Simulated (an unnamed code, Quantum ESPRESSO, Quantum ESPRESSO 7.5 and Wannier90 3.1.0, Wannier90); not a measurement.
## Ballistic channels from Wannier functions: zigzag Pt chain, bond 2.40 Å, width 1.6 Å

Aim: a Wannier model and the conductance steps that follow from it, for this wire: zigzag Pt chain, bond 2.40 Å, width 1.6 Å.

Method: plane-wave DFT, LDA, GBRV ultrasoft pseudopotentials (cross-check by the unnamed code with PAW datasets), in Quantum ESPRESSO 7.5 and Wannier90 3.1.0.

## Step 1: Starting point

The cell holds 2 atoms: 2 Pt. Cell: a = 9.000 Å, b = 8.000 Å, c = 3.578 Å, α = 90.0°, β = 90.0°, γ = 90.0°. Vacuum lies along a and b. The structure's axis is c.

## Step 2: SCF with pw.x

Contents of scf.in:

```
&control
  prefix = 'scf'
  outdir = './out'
  pseudo_dir = './pseudo'
  calculation = 'scf'
  tprnfor = .true.
/
&system
  ibrav = 0
  nat = 2
  ntyp = 1
  ecutwfc = 34
  ecutrho = 170
  occupations = 'smearing'
  smearing = 'mv'
  degauss = 0.005
/
&electrons
  conv_thr = 1e-07
  mixing_beta = 0.4
  electron_maxstep = 120
  mixing_mode = 'local-TF'
/
ATOMIC_SPECIES
  Pt  195.0840  pt_lda_v1.4.uspp.F.UPF
CELL_PARAMETERS angstrom
  9.00000000000000 0.00000000000000 0.00000000000000
  0.00000000000000 8.00000000000000 0.00000000000000
  0.00000000000000 0.00000000000000 3.57770876399966
ATOMIC_POSITIONS crystal
  Pt  -0.088888888900 0.000000000000 0.000000000000
  Pt  0.088888888900 0.000000000000 0.500000000000
K_POINTS automatic
  1 1 20 0 0 0
```

Run with:

```bash
$ OMP_NUM_THREADS=1 mpirun -n 2 pw.x -nk 1 -in scf.in > scf.out
```

Output:

```text
Program PWSCF v.7.5 starts
[citation notice left out]

     Parallel version (MPI & OpenMP), running on       2 processor cores
     Number of MPI processes:                 2
     Threads/MPI process:                     1

     MPI processes distributed on     1 nodes
[...]
Current dimensions of program PWSCF are:
     Max number of different atomic species (ntypx) = 10
     Max number of k-points (npk) =  40000
     Max angular momentum in pseudopotentials (lmaxx) =  4
     Message from routine setup:
     using ibrav=0 with symmetry is DISCOURAGED, use correct ibrav instead

     R & G space division:  proc/nbgrp/npool/nimage =       2
     Subspace diagonalization in iterative solution of the eigenvalue problem:
     a serial algorithm will be used

     Parallelization info
     --------------------
     sticks:   dense  smooth     PW     G-vecs:    dense   smooth      PW
     Min        1744    1393    406                32516    23293    3672
     Max        1745    1394    407                32517    23294    3673
     Sum        3489    2787    813                65033    46587    7345

     Using Slab Decomposition

     bravais-lattice index     =            0
     lattice parameter (alat)  =      17.0075  a.u.
     unit-cell volume          =    1738.3374 (a.u.)^3
     number of atoms/cell      =            2
     number of atomic types    =            1
     number of electrons       =        32.00
     number of Kohn-Sham states=           20
     kinetic-energy cutoff     =      34.0000  Ry
     charge density cutoff     =     170.0000  Ry
     scf convergence threshold =      1.0E-07
     mixing beta               =       0.4000
     number of iterations used =            8  local-TF  mixing
     Exchange-correlation=  SLA  PZ   NOGX NOGC
                           (   1   1   0   0   0   0   0)

     celldm(1)=  17.007535  celldm(2)=   0.000000  celldm(3)=   0.000000
     celldm(4)=   0.000000  celldm(5)=   0.000000  celldm(6)=   0.000000

     crystal axes: (cart. coord. in units of alat)
               a(1) = (   1.000000   0.000000   0.000000 )
               a(2) = (   0.000000   0.888889   0.000000 )
               a(3) = (   0.000000   0.000000   0.397523 )

     reciprocal axes: (cart. coord. in units 2 pi/alat)
               b(1) = (  1.000000  0.000000  0.000000 )
               b(2) = (  0.000000  1.125000  0.000000 )
               b(3) = (  0.000000  0.000000  2.515576 )

     PseudoPot. # 1 for Pt read from file:
     ./pseudo/pt_lda_v1.4.uspp.F.UPF
     Pseudo is Ultrasoft + core correction, Zval = 16.0
     Generated by new atomic code, or converted to UPF format
     Using radial grid of  985 points,  6 beta functions with:
                l(1) =   0
                l(2) =   0
                l(3) =   1
                l(4) =   1
                l(5) =   2
                l(6) =   2
     Q(r) pseudized with  8 coefficients,  rinner =    1.300   1.300   1.300
                                                       1.300   1.300

     atomic species   valence    mass     pseudopotential
     Pt               16.00   195.08400     Pt( 1.00)

      8 Sym. Ops., with inversion, found ( 4 have fractional translation)

   Cartesian axes

     site n.     atom                  positions (alat units)
         1        Pt     tau(   1) = (  -0.0888889   0.0000000   0.0000000  )
         2        Pt     tau(   2) = (   0.0888889   0.0000000   0.1987616  )

     number of k points=    11  Marzari-Vanderbilt smearing, width (Ry)=  0.0050
                       cart. coord. in units 2pi/alat
        k(    1) = (   0.0000000   0.0000000   0.0000000), wk =   0.1000000
        k(    2) = (   0.0000000   0.0000000   0.1257788), wk =   0.2000000
        k(    3) = (   0.0000000   0.0000000   0.2515576), wk =   0.2000000
        k(    4) = (   0.0000000   0.0000000   0.3773365), wk =   0.2000000
        k(    5) = (   0.0000000   0.0000000   0.5031153), wk =   0.2000000
        k(    6) = (   0.0000000   0.0000000   0.6288941), wk =   0.2000000
        k(    7) = (   0.0000000   0.0000000   0.7546729), wk =   0.2000000
        k(    8) = (   0.0000000   0.0000000   0.8804518), wk =   0.2000000
        k(    9) = (   0.0000000   0.0000000   1.0062306), wk =   0.2000000
        k(   10) = (   0.0000000   0.0000000   1.1320094), wk =   0.2000000
        k(   11) = (   0.0000000   0.0000000  -1.2577882), wk =   0.1000000

     Dense  grid:    65033 G-vectors     FFT dimensions: (  72,  64,  30)

     Smooth grid:    46587 G-vectors     FFT dimensions: (  64,  60,  30)

     Estimated max dynamical RAM per process >     126.03 MB

     Estimated total dynamical RAM >     252.05 MB

     Initial potential from superposition of free atoms

     starting charge      31.0000, renormalised to      32.0000

     negative rho (up, down):  3.815E-01 0.000E+00
     Starting wfcs are   24 randomized atomic wfcs

     total cpu time spent up to now is        0.6 secs

     per-process dynamical memory:    34.2 Mb

     Self-consistent Calculation

     iteration #  1     ecut=    34.00 Ry     beta= 0.40
     Davidson diagonalization with overlap
     ethr =  1.00E-02,  avg # of iterations =  3.3

     negative rho (up, down):  4.239E-01 0.000E+00

     total cpu time spent up to now is        1.8 secs

     total energy              =    -421.00056416 Ry
     estimated scf accuracy    <       5.38585445 Ry

     iteration #  2     ecut=    34.00 Ry     beta= 0.40
[...]
negative rho (up, down):  4.362E-01 0.000E+00

[...]
total energy              =    -420.98080522 Ry
     estimated scf accuracy    <       0.86726127 Ry

     iteration #  3     ecut=    34.00 Ry     beta= 0.40
[...]
negative rho (up, down):  4.244E-01 0.000E+00

[...]
total energy              =    -421.09485718 Ry
     estimated scf accuracy    <       0.04682805 Ry

     iteration #  4     ecut=    34.00 Ry     beta= 0.40
[...]
negative rho (up, down):  4.130E-01 0.000E+00

[...]
total energy              =    -421.09882276 Ry
     estimated scf accuracy    <       0.01234685 Ry

     iteration #  5     ecut=    34.00 Ry     beta= 0.40
[...]
negative rho (up, down):  3.922E-01 0.000E+00

[...]
total energy              =    -421.09562714 Ry
     estimated scf accuracy    <       0.00835402 Ry

     iteration #  6     ecut=    34.00 Ry     beta= 0.40
[...]
negative rho (up, down):  3.664E-01 0.000E+00

[...]
total energy              =    -421.09401201 Ry
     estimated scf accuracy    <       0.00197403 Ry

     iteration #  7     ecut=    34.00 Ry     beta= 0.40
[...]
negative rho (up, down):  3.560E-01 0.000E+00

[...]
total energy              =    -421.09374829 Ry
     estimated scf accuracy    <       0.00049608 Ry

     iteration #  8     ecut=    34.00 Ry     beta= 0.40
[...]
negative rho (up, down):  3.479E-01 0.000E+00

[...]
total energy              =    -421.09357983 Ry
     estimated scf accuracy    <       0.00016750 Ry

     iteration #  9     ecut=    34.00 Ry     beta= 0.40
[...]
negative rho (up, down):  3.473E-01 0.000E+00

[...]
total energy              =    -421.09359709 Ry
     estimated scf accuracy    <       0.00005460 Ry

     iteration # 10     ecut=    34.00 Ry     beta= 0.40
[...]
negative rho (up, down):  3.472E-01 0.000E+00

[...]
total energy              =    -421.09359494 Ry
     estimated scf accuracy    <       0.00001921 Ry

     iteration # 11     ecut=    34.00 Ry     beta= 0.40
[...]
negative rho (up, down):  3.471E-01 0.000E+00

[...]
total energy              =    -421.09359757 Ry
     estimated scf accuracy    <       0.00000104 Ry

     iteration # 12     ecut=    34.00 Ry     beta= 0.40
[...]
negative rho (up, down):  3.471E-01 0.000E+00

[...]
total energy              =    -421.09359775 Ry
     estimated scf accuracy    <       0.00000016 Ry

     iteration # 13     ecut=    34.00 Ry     beta= 0.40
[...]
negative rho (up, down):  3.472E-01 0.000E+00

[...]
End of self-consistent calculation

          k = 0.0000 0.0000 0.0000 (  5839 PWs)   bands (ev):

   -54.5750 -54.3256 -54.0312 -53.9069 -53.3740 -53.2599  -7.3355  -6.8157
    -6.7313  -4.5650  -4.4914  -3.8782  -3.0862  -2.4752  -2.4261  -2.4056
    -1.8334  -1.5772   0.7256   1.7623

          k = 0.0000 0.0000 0.1258 (  5821 PWs)   bands (ev):

   -54.5751 -54.3302 -54.0276 -53.9062 -53.3733 -53.2606  -7.3010  -6.8380
    -6.6738  -4.5915  -4.5049  -3.8677  -3.0575  -2.4779  -2.4452  -2.4153
    -1.8778  -1.5396   0.7812   1.7984

          k = 0.0000 0.0000 0.2516 (  5797 PWs)   bands (ev):

   -54.5752 -54.3431 -54.0175 -53.9043 -53.3711 -53.2626  -7.1995  -6.8530
    -6.5535  -4.6626  -4.5447  -3.8364  -2.9804  -2.5068  -2.4874  -2.4393
    -1.9955  -1.4267   0.9423   1.9014

          k = 0.0000 0.0000 0.3773 (  5795 PWs)   bands (ev):

   -54.5750 -54.3624 -54.0029 -53.9015 -53.3677 -53.2660  -7.0379  -6.8417
    -6.3901  -4.7599  -4.6082  -3.7851  -2.8743  -2.6236  -2.5062  -2.4668
    -2.1464  -1.2389   1.1950   2.0595

          k = 0.0000 0.0000 0.5031 (  5801 PWs)   bands (ev):

   -54.5741 -54.3856 -53.9859 -53.8983 -53.3629 -53.2706  -6.8291  -6.8037
    -6.1863  -4.8654  -4.6904  -3.7153  -2.8022  -2.7590  -2.5367  -2.4870
    -2.2873  -0.9794   1.5228   2.2601

          k = 0.0000 0.0000 0.6289 (  5793 PWs)   bands (ev):

   -54.5720 -54.4109 -53.9682 -53.8953 -53.3570 -53.2763  -6.7397  -6.5952
    -5.9450  -4.9654  -4.7845  -3.6310  -3.0199  -2.6498  -2.5798  -2.4939
    -2.3970  -0.6542   1.9113   2.4899

[...]
the Fermi energy is    -2.4018 ev

!    total energy              =    -421.09359785 Ry
     estimated scf accuracy    <       0.00000007 Ry
     smearing contrib. (-TS)   =       0.00061784 Ry
     internal energy E=F+TS    =    -421.09421570 Ry

     The total energy is F=E-TS. E is the sum of the following terms:
     one-electron contribution =    -548.86297382 Ry
     hartree contribution      =     275.82919762 Ry
     xc contribution           =    -113.10502477 Ry
     ewald contribution        =     -34.95541473 Ry

     convergence has been achieved in  13 iterations

     negative rho (up, down):  3.472E-01 0.000E+00

     Forces acting on atoms (cartesian axes, Ry/au):

     atom    1 type  1   force =     0.04611967    0.00000000    0.00000000
     atom    2 type  1   force =    -0.04611967    0.00000000    0.00000000

     Total force =     0.065223     Total SCF correction =     0.000399

[...]
=------------------------------------------------------------------------------=
   JOB DONE.
=------------------------------------------------------------------------------=
```

It took 15 s on 2 MPI ranks of Arm Neoverse V2, shared host; peak memory 0.28 GiB.

This step gave:

```
free energy  : -5729.2703 eV
Fermi energy : -2.402 eV
```

The program's own clock; routines nest. Time by routine:

```tsv
routine	wall time (s)	calls
PWSCF	14.33	1
electrons	13.53	1
c_bands	7.85	13
cegterg	7.54	143
h_psi	6.15	522
fftw	6.07	16058
vloc_psi	5.53	522
sum_band	2.79	13
mix_rho	1.57	13
newd	1.34	14
ffts	0.85	1503
init_run	0.53	1
calbec	0.47	709
wfcinit	0.32	1
```

The run needed 13 iterations to bring the estimated error under 1e-07 Ry; the largest force on any atom, held or free, is 1.19 eV/Å.

## Step 3: Full uniform mesh without symmetry

Wannier90 needs the states on a whole uniform mesh, listed point by point, without symmetry.

Contents of nscf.in:

```
&control
  prefix = 'nscf'
  outdir = './out'
  pseudo_dir = './pseudo'
  calculation = 'nscf'
/
&system
  ibrav = 0
  nat = 2
  ntyp = 1
  ecutwfc = 34
  ecutrho = 170
  occupations = 'smearing'
  smearing = 'mv'
  degauss = 0.005
  nosym = .true.
  noinv = .true.
  nbnd = 40
/
&electrons
  conv_thr = 1e-09
  mixing_beta = 0.4
  electron_maxstep = 120
  mixing_mode = 'local-TF'
  diago_full_acc = .true.
/
ATOMIC_SPECIES
  Pt  195.0840  pt_lda_v1.4.uspp.F.UPF
CELL_PARAMETERS angstrom
  9.00000000000000 0.00000000000000 0.00000000000000
  0.00000000000000 8.00000000000000 0.00000000000000
  0.00000000000000 0.00000000000000 3.57770876399966
ATOMIC_POSITIONS crystal
  Pt  -0.088888888900 0.000000000000 0.000000000000
  Pt  0.088888888900 0.000000000000 0.500000000000
K_POINTS crystal
10
  0.0000000000 0.0000000000 0.0000000000 0.1
  0.0000000000 0.0000000000 0.1000000000 0.1
  0.0000000000 0.0000000000 0.2000000000 0.1
  0.0000000000 0.0000000000 0.3000000000 0.1
  0.0000000000 0.0000000000 0.4000000000 0.1
  0.0000000000 0.0000000000 0.5000000000 0.1
  0.0000000000 0.0000000000 0.6000000000 0.1
  0.0000000000 0.0000000000 0.7000000000 0.1
  0.0000000000 0.0000000000 0.8000000000 0.1
  0.0000000000 0.0000000000 0.9000000000 0.1
```

Run with:

```bash
$ cp -r out/scf.save out/nscf.save
$ cp out/scf.xml out/nscf.xml
$ OMP_NUM_THREADS=1 mpirun -n 2 pw.x -nk 1 -in nscf.in > nscf.out
```

Output:

```text
[banner, memory and clock lines left out]
Program PWSCF v.7.5 starts
[citation notice left out]

[...]
bravais-lattice index     =            0
     lattice parameter (alat)  =      17.0075  a.u.
     unit-cell volume          =    1738.3374 (a.u.)^3
     number of atoms/cell      =            2
     number of atomic types    =            1
     number of electrons       =        32.00
     number of Kohn-Sham states=           40
     kinetic-energy cutoff     =      34.0000  Ry
     charge density cutoff     =     170.0000  Ry
     Exchange-correlation=  SLA  PZ   NOGX NOGC
                           (   1   1   0   0   0   0   0)

[...]
PseudoPot. # 1 for Pt read from file:
     ./pseudo/pt_lda_v1.4.uspp.F.UPF
     Pseudo is Ultrasoft + core correction, Zval = 16.0
     Generated by new atomic code, or converted to UPF format
     Using radial grid of  985 points,  6 beta functions with:
                l(1) =   0
                l(2) =   0
                l(3) =   1
                l(4) =   1
                l(5) =   2
                l(6) =   2
     Q(r) pseudized with  8 coefficients,  rinner =    1.300   1.300   1.300
                                                       1.300   1.300

     atomic species   valence    mass     pseudopotential
     Pt               16.00   195.08400     Pt( 1.00)

     No symmetry found

[...]
number of k points=    10  Marzari-Vanderbilt smearing, width (Ry)=  0.0050
[...]
Dense  grid:    65033 G-vectors     FFT dimensions: (  72,  64,  30)

     Smooth grid:    46587 G-vectors     FFT dimensions: (  64,  60,  25)

     The potential is recalculated from file :
     ./out/nscf.save/charge-density

     negative rho (up, down):  3.472E-01 0.000E+00
     Starting wfcs are   24 randomized atomic wfcs +   16 random wfcs

     Band Structure Calculation
     Davidson diagonalization with overlap

     ethr =  3.13E-12,  avg # of iterations = 61.7

     End of band structure calculation

          k = 0.0000 0.0000 0.0000 (  5839 PWs)   bands (ev):

   -54.5761 -54.3268 -54.0323 -53.9081 -53.3743 -53.2602  -7.3366  -6.8171
    -6.7326  -4.5657  -4.4922  -3.8784  -3.0869  -2.4755  -2.4273  -2.4063
    -1.8345  -1.5777   0.7254   1.7610   3.4907   4.3606   4.9515   5.1062
     5.1227   6.3050   7.2662   7.4644   8.6946   9.5323  10.1541  10.5617
    10.6233  10.6476  11.5675  11.6541  12.0173  12.1307  12.2074  12.2855

          k = 0.0000 0.0000 0.2516 (  5797 PWs)   bands (ev):

   -54.5763 -54.3443 -54.0186 -53.9055 -53.3714 -53.2629  -7.2006  -6.8543
    -6.5548  -4.6633  -4.5455  -3.8366  -2.9810  -2.5080  -2.4876  -2.4399
    -1.9966  -1.4272   0.9422   1.9001   3.6054   4.4367   5.0437   5.2377
     5.2380   6.2717   6.4271   7.4670   8.8392   9.6113  10.0814  10.4754
    10.6559  10.7448  10.8429  11.1230  11.5076  11.7919  11.8096  12.3987

[...]
the Fermi energy is    -2.4014 ev
     (compare with:    -2.4018 eV, computed in scf)

[...]
```

The job ended after 17 s (2 MPI ranks; peak memory 0.13 GiB; 35 s of CPU time).

This step gave:

```
Fermi energy : -2.401 eV
```

The program's own clock; routines nest. Time by routine:

```tsv
routine	wall time (s)	calls
PWSCF	16.89	1
electrons	16.59	1
c_bands	16.59	1
cegterg	16.14	35
h_psi	9.41	662
vloc_psi	8.38	662
fftw	7.6	22494
cdiaghg	0.98	627
h_psi:calbec	0.5	662
calbec	0.5	662
add_vuspsi	0.49	662
s_psi	0.48	662
init_run	0.2	1
g_psi	0.11	617
```

(Part 1 of 5 ends here.)

[Logs are printed without paths, hosts, clocks, repeated set-up lines and the standing remarks that a program may print on its own settings, such as how far it seeks lower states.]

[Hosts, paths, dates, database ids (printed as entryN), source tags and the programs' standing remarks are cut or masked in the printed files.]

[Maps of the electrostatic potential energy from the unnamed code leave out the sawtooth potential of an applied field or a dipole correction, so their vacuum need not be flat; planar profiles and work functions include it.]
